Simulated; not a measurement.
## 2H-LaI2 monolayer in a perpendicular field

Aim: how the 2H-LaI2 monolayer screens a field along its normal, and what the field does to its bands. A positive field points along +c.

Program: an electronic-structure code. Level of theory: plane-wave DFT, PBE-D3(BJ), built-in PAW. Results are calculated unless marked as measured.

**1. Set-up**

The cell holds 3 atoms: 2 I and 1 La. Its edges and angles: a = 4.442 Å, b = 4.442 Å, c = 39.793 Å, α = 90.0°, β = 90.0°, γ = 120.0°. Vacuum lies along c.

**2. Relaxing the slab**

The starting cell is a guess, so the in-plane lattice and the atoms are relaxed first, with the slab cut off from its images along the normal.

Input file input.yaml:

```yaml
crystal:
  lattice:
    - [4.441932, 0.0, 0.0]
    - [-2.220966, 3.8468259539, 0.0]
    - [0.0, 0.0, 39.7926448909]
  atoms:
    - { symbol: I, position: [0.3333333333, 0.6666666667, 0.444805819] }
    - { symbol: La, position: [0.0, 0.0, 0.5], spin: 1.0 }
    - { symbol: I, position: [0.3333333333, 0.6666666667, 0.555194181] }
  periodic: [true, true, false]
magnetization:
  spin_polarized: true
kpoints:
  mp_grid: { grid: [12, 12, 1] }
hamiltonian:
  xc: pbe
  dispersion: d3bj
scf:
  occupations: { method: fermi_dirac, width: 0.05 }
  convergence: { dr2_threshold: 1.0e-09 }
relax:
  f_tol: 0.004
  max_steps: 90
  cell: {}
output:
  write_potential: true
  write_density: true
  volumetric_format: npy
```

On the command line:

```
dft run input.yaml --threads 4 --pin off --max-ram 6144MiB --backend cpu --events-out ev --progress --plain --runs-dir out
```

Numbers of over 12 decimals in the logs are rounded to 6 here.

Log:

```text
Warning: relax.cell: scf.convergence.dr2_threshold = 1e-9 eV is looser than the 1.44823831939e-10 eV advised for a relaxation that steers and ends on the stress (1e-10 eV for each atom of the cell: 3, times the square of relax.cell.stress_2d_tol = 0.05 N/m over 14.4 Å (the atoms' height at the walk's start and 5 Å past either face), 3.474e-2 GPa, over a crystal's default 0.05). What an SCF threshold leaves in a stress goes as its square root, and in the free energy as the threshold itself, and one threshold admits the most on a small cell: [figures from the program's tests cut] Set scf.convergence.dr2_threshold to 1.44823831939e-10 eV or tighter. [rest of the remark cut]
Engine: dft, x86_64-unknown-linux-gnu
Pseudopotentials: kind: paw
Pseudopotential: I, paw, valence charge 17, recommended cutoff 420 eV (normal), I.paw
Pseudopotential: La, paw, valence charge 11, recommended cutoff 420 eV (normal), La.paw
Functional definition: PBE
  parameter kappa = 0.804
  parameter beta = 0.066725
  exchange = pbe_x(kappa = kappa, mu = beta*pi^2/3)
  correlation = pbe_c(beta = beta)
Crystal: 3 atoms, lattice volume = 679.950 Å³
Basis set: ecut = 420 eV, 13375 PW (Γ), exchange–correlation on 60×60×540 points (8 copies of the dense FFT grid, shifted against one another)
Bands: 28, of which v1, the nominal top of the filled ones, is band 23 counted from 1 (22 counted from 0)
Symmetry: 12 space group operations
Space group: P-6m2 (ITA 187), of the structure as read, at distance tolerance 8.8e-5 Å
Magnetic group: BNS 187.209 (UNI 1439), of the structure as read, at distance tolerance 8.8e-5 Å
k-points: 19 of 144 (time reversal used)
Non-local potential: I, projectors of the file, l = 0: 2, l = 1: 2, l = 2: 2, l = 3: 2
Non-local potential: La, projectors of the file, l = 0: 3, l = 1: 2, l = 2: 2, l = 3: 3
PAW form: soft (Blöchl's): semilocal exchange-correlation on the pseudo side does not see the compensation charge
PAW one-centre angular grid: I, 590 points (default); XC on 64 Gauss nodes
PAW one-centre angular grid: La, 590 points (default); XC on 64 Gauss nodes
Initial density: superposition of atomic densities (neutral atoms: chi_scale 0, normalization atom)
Starting moments: Σ|m| = 1 μB on 1 of 3 sites
Initial wavefunctions: pseudopotential atomic-orbital guess
Functional: x = pbe(κ = 0.804, μ = 0.219515), c = pbe(β = 0.066725)
iter 1 solved again at ethr=1.38e-3 eV; its pass at ethr=3.10e-3 eV (dr2=6.21e-1 eV) is discarded
SCF iter   1: F=—  HF=-21280.710497 eV  |F-HF|=—  |Δ(HF+E_count)|=         —  Δρ=4.03e-3 (↑4.03e-3 ↓3.29e-3)  dr2=6.10e-1  dr2_m=2.83e-2  M=0.852 μB ∫|m|=0.885 μB  β_m=0.30  ethr=1.38e-3  ⟨swp⟩=1.7  Hψ=6894  notcnv=0
Mixer restart at iter 1: flushing history
preconditioner: auto → LDOS  [metal: Δε(μ)=0.030 eV  Ē_g=4.302 eV  σ=0.050 eV  W_gap=0.15  n_scr=62 (ndim 8)  ℏωp=5.1 eV  f_vac=0.784  D(μ)=2.10/eV (n_scr^D=8)]
spin=Collinear: LDOS preconditioning applied to the charge; magnetization (m = ρ↑ − ρ↓) channel mixes plain (no charge-response kernel on spin).
SCF iter   2: F=—  HF=-21280.681222 eV  |F-HF|=—  |Δ(HF+E_count)|=   2.93e-2  Δρ=2.65e-3 (↑2.65e-3 ↓2.06e-3)  dr2=1.27e-1  dr2_m=1.48e-2  M=0.938 μB ∫|m|=0.963 μB  β_m=0.43  ethr=1.36e-3  ⟨swp⟩=3.3  Hψ=1890  notcnv=0
SCF iter   3: F=—  HF=-21280.751044 eV  |F-HF|=—  |Δ(HF+E_count)|=         —  Δρ=1.16e-3 (↑1.16e-3 ↓9.23e-4)  dr2=1.36e-2  dr2_m=3.31e-3  M=0.992 μB ∫|m|=1.021 μB  β_m=0.43  ethr=2.83e-4  ⟨swp⟩=5.4  Hψ=2298  notcnv=0  defer=3
SCF iter   4: F=—  HF=-21280.769090 eV  |F-HF|=—  |Δ(HF+E_count)|=   1.80e-2  Δρ=6.82e-4 (↑6.82e-4 ↓4.87e-4)  dr2=4.04e-3  dr2_m=1.12e-3  M=0.997 μB ∫|m|=1.028 μB  β_m=0.67  ethr=3.03e-5  ⟨swp⟩=2.9  Hψ=1941  notcnv=0
SCF iter   5: F=—  HF=-21280.777470 eV  |F-HF|=—  |Δ(HF+E_count)|=   8.38e-3  Δρ=9.14e-5 (↑9.14e-5 ↓8.55e-5)  dr2=2.78e-4  dr2_m=7.30e-6  M=0.998 μB ∫|m|=1.029 μB  β_m=0.84  ethr=8.99e-6  ⟨swp⟩=3.3  Hψ=2169  notcnv=0
SCF iter   6: F=—  HF=-21280.776951 eV  |F-HF|=—  |Δ(HF+E_count)|=   5.19e-4  Δρ=3.53e-5 (↑3.22e-5 ↓3.53e-5)  dr2=4.62e-5  dr2_m=2.06e-7  M=0.999 μB ∫|m|=1.029 μB  β_m=0.77  ethr=6.17e-7  ⟨swp⟩=4.0  Hψ=2438  notcnv=0
SCF iter   7: F=—  HF=-21280.776940 eV  |F-HF|=—  |Δ(HF+E_count)|=   1.09e-5  Δρ=9.81e-6 (↑9.81e-6 ↓9.23e-6)  dr2=2.99e-6  dr2_m=2.46e-7  M=0.999 μB ∫|m|=1.029 μB  β_m=0.74  ethr=1.03e-7  ⟨swp⟩=2.9  Hψ=2087  notcnv=0
SCF iter   8: F=—  HF=-21280.776940 eV  |F-HF|=—  |Δ(HF+E_count)|=   1.59e-7  Δρ=3.64e-6 (↑3.64e-6 ↓3.59e-6)  dr2=2.44e-7  dr2_m=2.52e-8  M=0.999 μB ∫|m|=1.029 μB  β_m=0.71  ethr=6.64e-9  ⟨swp⟩=3.4  Hψ=2291  notcnv=0
SCF iter   9: F=—  HF=-21280.776940 eV  |F-HF|=—  |Δ(HF+E_count)|=   2.61e-8  Δρ=1.14e-6 (↑1.14e-6 ↓8.19e-7)  dr2=7.91e-9  dr2_m=4.37e-9  M=0.999 μB ∫|m|=1.029 μB  β_m=0.76  ethr=5.42e-10  ⟨swp⟩=3.0  Hψ=2187  notcnv=0
SCF iter  10: F=—  HF=-21280.776940 eV  |F-HF|=—  |Δ(HF+E_count)|=   2.59e-8  Δρ=2.21e-7 (↑2.17e-7 ↓2.21e-7)  dr2=1.27e-9  dr2_m=1.46e-10  M=0.999 μB ∫|m|=1.029 μB  β_m=0.73  ethr=1.76e-11  ⟨swp⟩=4.1  Hψ=2744  notcnv=0
SCF iter  11: F=-21280.776940 eV  HF=-21280.776940 eV  |F-HF|=6.37e-10  |Δ(HF+E_count)|=   1.52e-9  Δρ=7.72e-8 (↑5.62e-8 ↓7.72e-8)  dr2=9.94e-11  dr2_m=1.63e-11  M=0.999 μB ∫|m|=1.029 μB  ethr=2.22e-12  ⟨swp⟩=8.7  Hψ=7650  notcnv=0
SCF 1 converged in 11 iterations: F = -21280.776940 eV  dr2 = 9.94e-11
  greatest PAW one-centre occupation: 0.999 electrons in one spin orbital (limit 2), on the I atom at site 0 (counted from 0), in its partial waves of l = 2
relax step   1: F+E_penalty+E_count = -21280.77693990 eV  Δ(F+E_penalty+E_count) = +0.000e0 eV  max|allowed force component| = 5.986e-1 eV/Å  Δτ_max = 0.0000 Å  P = -2.408 N/m  Ω = 679.950 Å³  fix = [c, alpha, beta]  reactions: c +0.000 N/m  (11 SCF iters, accepted)
Crystal: 3 atoms, lattice volume = 661.733 Å³
Basis set: ecut = 420 eV, 13003 PW (Γ), exchange–correlation on 60×60×540 points (8 copies of the dense FFT grid, shifted against one another)
Initial density: handed on by an earlier stage of this run
Starting moments: Σ|m| = 1 μB on 1 of 3 sites; this step starts from the density that it was given
Initial wavefunctions: those handed on with the density
iter 1 solved again at ethr=3.54e-4 eV; its pass at ethr=3.10e-3 eV (dr2=1.59e-1 eV) is discarded
SCF iter   1: F=—  HF=-21280.933302 eV  |F-HF|=—  |Δ(HF+E_count)|=         —  Δρ=1.32e-3 (↑1.32e-3 ↓1.30e-3)  dr2=1.66e-1  dr2_m=1.50e-4  M=0.997 μB ∫|m|=1.030 μB  β_m=0.30  ethr=3.54e-4  ⟨swp⟩=2.0  Hψ=8284  notcnv=0
[...]
SCF iter   5: F=—  HF=-21280.932327 eV  |F-HF|=—  |Δ(HF+E_count)|=   3.34e-6  Δρ=3.44e-6 (↑3.44e-6 ↓3.04e-6)  dr2=5.30e-7  dr2_m=1.07e-8  M=0.997 μB ∫|m|=1.030 μB  β_m=0.70  ethr=1.75e-8  ⟨swp⟩=3.1  Hψ=1788  notcnv=0
SCF iter   6: F=—  HF=-21280.932327 eV  |F-HF|=—  |Δ(HF+E_count)|=   6.31e-8  Δρ=1.28e-6 (↑1.28e-6 ↓1.25e-6)  dr2=3.59e-8  dr2_m=2.82e-9  M=0.997 μB ∫|m|=1.030 μB  β_m=0.85  ethr=1.18e-9  ⟨swp⟩=3.2  Hψ=2016  notcnv=0
SCF iter   7: F=—  HF=-21280.932327 eV  |F-HF|=—  |Δ(HF+E_count)|=   2.49e-7  Δρ=3.95e-7 (↑3.95e-7 ↓2.82e-7)  dr2=2.86e-9  dr2_m=8.77e-11  M=0.997 μB ∫|m|=1.030 μB  β_m=0.88  ethr=7.98e-11  ⟨swp⟩=3.2  Hψ=2211  notcnv=0
SCF iter   8: F=-21280.932327 eV  HF=-21280.932327 eV  |F-HF|=7.27e-9  |Δ(HF+E_count)|=   1.99e-8  Δρ=1.52e-7 (↑1.52e-7 ↓1.03e-7)  dr2=4.50e-10  dr2_m=1.25e-11  M=0.997 μB ∫|m|=1.030 μB  ethr=2.22e-12  ⟨swp⟩=9.8  Hψ=8902  notcnv=0
SCF 3 converged in 8 iterations: F = -21280.932327 eV  dr2 = 4.50e-10
relax step   3: F+E_penalty+E_count = -21280.93232728 eV  Δ(F+E_penalty+E_count) = -2.450e-2 eV  max|allowed force component| = 7.335e-2 eV/Å  Δτ_max = 0.0195 Å  P = -0.488 N/m  Ω = 643.107 Å³  energy of the carried Pulay correction = +4.812e-4 eV  fix = [c, alpha, beta]  reactions: c +0.000 N/m  (8 SCF iters, accepted)
[...]
relax step   4: F+E_penalty+E_count = -21280.94450999 eV  Δ(F+E_penalty+E_count) = -1.218e-2 eV  max|allowed force component| = 7.097e-3 eV/Å  Δτ_max = 0.0514 Å  P = +0.057 N/m  Ω = 619.161 Å³  energy of the carried Pulay correction = +8.086e-4 eV  fix = [c, alpha, beta]  reactions: c +0.000 N/m  (8 SCF iters, accepted)
[...]
relax step   5: F+E_penalty+E_count = -21280.94460975 eV  Δ(F+E_penalty+E_count) = -9.976e-5 eV  max|allowed force component| = 4.680e-5 eV/Å  Δτ_max = 0.0049 Å  P = -0.004 N/m  Ω = 621.526 Å³  energy of the carried Pulay correction = +7.757e-4 eV  fix = [c, alpha, beta]  reactions: c +0.000 N/m  (7 SCF iters, accepted)
Initial wavefunctions: pseudopotential atomic-orbital guess (no wavefunctions were taken with the density)
iter 1 solved again at ethr=2.71e-7 eV; its pass at ethr=3.10e-3 eV (dr2=1.22e-4 eV) is discarded
SCF iter   1: F=—  HF=-21280.943941 eV  |F-HF|=—  |Δ(HF+E_count)|=         —  Δρ=1.19e-5 (↑1.15e-5 ↓1.19e-5)  dr2=5.37e-7  dr2_m=5.11e-9  M=0.997 μB ∫|m|=1.029 μB  β_m=0.65  ethr=2.71e-7  ⟨swp⟩=7.0  Hψ=10836  notcnv=0
preconditioner: auto → Resta (q_TF=auto, 1.761 Å⁻¹)  ε∞=2.3  [insulator: Δε(μ)=0.357 eV  Ē_g=4.636 eV  σ=0.050 eV  W_gap=0.93  n_scr=52 (ndim 8)  ℏωp=5.4 eV  f_vac=0.791  D(μ)=0.06/eV (n_scr^D=0)  ε∞_Penn≈2.3  vacuum switching on, ρ_ref=1.6e-3 e/Å³]
spin=Collinear: Resta preconditioning applied to the charge; magnetization (m = ρ↑ − ρ↓) channel mixes plain (no charge-response kernel on spin).
SCF iter   2: F=—  HF=-21280.943792 eV  |F-HF|=—  |Δ(HF+E_count)|=   1.49e-4  Δρ=4.05e-6 (↑3.94e-6 ↓4.05e-6)  dr2=6.78e-8  dr2_m=8.66e-10  M=0.997 μB ∫|m|=1.029 μB  β_m=0.57  ethr=1.19e-9  ⟨swp⟩=3.7  Hψ=2430  notcnv=0
SCF iter   3: F=—  HF=-21280.943792 eV  |F-HF|=—  |Δ(HF+E_count)|=   1.42e-7  Δρ=1.06e-6 (↑1.04e-6 ↓1.06e-6)  dr2=8.38e-9  dr2_m=6.37e-11  M=0.997 μB ∫|m|=1.029 μB  β_m=0.66  ethr=1.51e-10  ⟨swp⟩=3.8  Hψ=2257  notcnv=0
SCF iter   4: F=—  HF=-21280.943792 eV  |F-HF|=—  |Δ(HF+E_count)|=   1.39e-8  Δρ=2.85e-7 (↑2.85e-7 ↓2.58e-7)  dr2=3.77e-9  dr2_m=1.51e-11  M=0.997 μB ∫|m|=1.029 μB  β_m=0.58  ethr=1.86e-11  ⟨swp⟩=3.9  Hψ=2298  notcnv=0
SCF iter   5: F=-21280.943792 eV  HF=-21280.943792 eV  |F-HF|=1.78e-10  |Δ(HF+E_count)|=  2.47e-10  Δρ=7.56e-8 (↑7.56e-8 ↓6.28e-8)  dr2=7.90e-11  dr2_m=1.58e-12  M=0.997 μB ∫|m|=1.029 μB  ethr=2.22e-12  ⟨swp⟩=11.2  Hψ=8498  notcnv=0
SCF 6 converged in 5 iterations: F = -21280.943792 eV  dr2 = 7.90e-11
relax step   6: F+E_penalty+E_count = -21280.94379193 eV  Δ(F+E_penalty+E_count) = +8.178e-4 eV  max|allowed force component| = 1.994e-7 eV/Å  Δτ_max = 0.0000 Å  P = -0.004 N/m  Ω = 621.526 Å³  fix = [c, alpha, beta]  reactions: c +0.000 N/m  stress off target by 4.16e-3 N/m on what of the cell is left free  SCF on the basis re-selected at this cell (its energy is not comparable with the rows above)  (5 SCF iters)
basis re-selected at this cell: Δ(F+E_penalty+E_count) = +8.178e-4 eV, ΔP = -0.000 N/m vs the last step (what re-selecting the basis moved, of the pressure what is left beyond the Pulay correction that the steps carried, after the strain that the cell walked since its last selection, with what the two solves' SCF thresholds leave and, on support functions, any second-order correction that the steps lacked; it is no m [...]
WARN: The output density's exchange-correlation potential varies sharply where the density is thin. Do not read a vacuum level from v_tot or v_xc, or from such a field of the output density. On a cell that repeats whose density bears no net charge and no dipole along the vacuum's axis use v_es (v_loc + v_h of the components); under efield.dipole_correction with no amplitude use v_es + v_field, which holds any externa [...]
SCF converged after 5 iterations
Magnetization: 0.9969 μB (22.9985 up, 22.0015 down)
Absolute magnetization: 1.0302 μB (∫|ρ↑−ρ↓|, with the PAW one-centre terms)
Spin contamination: 0.0033 ħ² per cell (⟨S²⟩ above its minimum at these occupations)
Per-site moments (μB) at R_I (Å): [(0.010916, 1.338793), (0.379216, 1.338793), (0.010916, 1.338793)]
Free energy (F): -21280.943792 eV
Harris-Foulkes:  -21280.943792 eV  (|F-HF|=1.78e-10)
Internal energy: -21280.942920 eV  (E = F + TS)
E sigma→0 (E₀):  -21280.943356 eV
Entropy (-TS):   -0.000872 eV (-0.291 meV/atom)
Fermi energy:    -3.778675 eV
--- Per-component energies (eV) ---
  E_band       = -1366.334472
  E_kinetic    = 569.391004
  E_local      = -95164.312897  (includes V_loc(G=0)·N_el)
  E_nonlocal   = -84.946925
  E_hartree    = 47308.247549
  E_xc         = -395.249540
  E_vxc        = -404.467868  (∫ρ·V_xc dr)
  E_paw        = -15050.115351  (= ΣΔE_a)
  E_vpaw       = -898.492017  (= ΣTr[D̂ρ^β])
  E_aug_tail   = -0.000004  (compensation charges beyond the density's cutoff)
  E_ewald      = 41536.790378
  E_disp       = -0.747136  (pairwise vdW)
  E_smearing   = -0.000872  (= −TS)
  E_closure    = -0.000000  (closes the sum)
  Σ components = -21280.943792   (vs F -21280.943792, Δ=0.00e0)
--- Forces (eV/Å), atoms counted from 1 ---
  atom   1  I      0.00000000    -0.00000000    -0.00000020
  atom   2  La     0.00000000     0.00000000     0.00000000
  atom   3  I      0.00000000    -0.00000000     0.00000020
  max |Σ_I F_I| component: 2.31e-18 eV/Å
--- 2D stress c σ (N/m, compression-positive) ---
       -0.004158       0.000000       0.000000
        0.000000      -0.004158       0.000000
        0.000000       0.000000       0.000000
  P = ½ c Tr σ = -0.0042 N/m
--- Band table (eV; the first three rows and the last of 38) ---
  k-point 0 ↑: bands = [... 19 lower, -6.9353, -6.7979, -6.7979, -4.0509, -3.2659, -2.8688, -2.8688, -2.7183, ... 1 higher]
  k-point 1 ↑: bands = [... 19 lower, -6.9299, -6.8549, -6.8534, -4.0733, -3.1903, -2.8931, -2.8929, -2.7420, ... 1 higher]
  k-point 2 ↑: bands = [... 19 lower, -7.0002, -6.9959, -6.9204, -4.1829, -3.1234, -2.9285, -2.8499, -2.7896, ... 1 higher]
  k-point 18 ↓: bands = [... 19 lower, -7.8404, -7.5767, -7.4654, -2.9445, -2.8301, -2.7703, -2.7148, -2.5964, ... 1 higher]
  the weakly bound empty levels are not read free of the cell's end (no_gap_told)
--- Relaxed structure (5 steps of the walk, 5 accepted, 1 SCFs on fresh bases) ---
  F+E_penalty+E_count = -21280.94379193 eV   max|allowed force component| = 1.994e-7 eV/Å   (the final SCF, on the basis selected at the relaxed cell)
  cell:  # Å, volume = 621.5260 Å³
    - [4.246811, 0, 0.0]
    - [-2.123406, 3.677846, 0.0]
    - [0.0, 0.0, 39.7926448909]
  atoms:
    - { symbol: I, position: [0.333333, 0.666667, 0.446561] }
    - { symbol: La, position: [0.0, -2.8783559898885975e-17, 0.500000] }
    - { symbol: I, position: [0.333333, 0.666667, 0.553439] }
```

The job ended after 1.9 min (4 threads of Intel Xeon Platinum 8488C (Sapphire Rapids), shared host; peak memory 1.4 GiB).

Relaxation path:

```
step  energy less that of the first step (eV)  largest force component (eV/Å)  volume (Å³)
   1                                   0.0000                          0.5986       679.95
   2                                  -0.1309                          0.0419       661.73
   3                                  -0.1554                          0.0733       643.11
   4                                  -0.1676                          0.0071       619.16
   5                                  -0.1677                          0.0000       621.53
  6*                                  -0.1669                          0.0000       621.53
```

Relaxation steps marked * repeat the geometry before them on a plane-wave basis chosen anew for their cell, so energy and pressure can jump there.

Forces are held to the 12 operations that the run works with; a distortion that breaks them can't arise in this run.

```
cell as run  before  after  change
      a (Å)   4.442  4.247  -4.4 %
      b (Å)   4.442  4.247  -4.4 %
```

The atoms that moved most (Å, along periodic axes as changes of fractional coordinates times the final cell, across vacuum about the mean position):

```
atom     dx     dy      dz  length
  I3  0.000  0.000  -0.070   0.070
  I1  0.000  0.000   0.070   0.070
```

The relaxed structure:

```xyz
3
Lattice="4.2468 0.0000 0.0000 -2.1234 3.6778 0.0000 0.0000 0.0000 39.7926" Properties=species:S:1:pos:R:3
I     0.0000    2.4519   17.7699
La    0.0000    0.0000   19.8963
I     0.0000    2.4519   22.0228
```

Numbers from this step:

```
energy at zero smearing : -21280.9434 eV
total moment            : 0.9969 μB
site moments            : 0.01092, 0.3792, 0.01092 μB
```

Site moment by atom:

```
atom  site moment (μB)
  I1             0.011
 La2             0.379
  I3             0.011
```

The lattice constant a goes from 4.442 to 4.247 Å.

[end of part 1 of 3]

[Logs are printed without paths, hosts, clocks, repeated set-up lines and the standing remarks that a program may print on its own settings, such as how far it seeks lower states.]

[Hosts, paths, dates, database ids (printed as entryN), source tags and the programs' standing remarks are cut or masked in the printed files.]

[Maps of the electrostatic potential energy from the program leave out the sawtooth potential of an applied field or a dipole correction, so their vacuum need not be flat; planar profiles and work functions include it.]
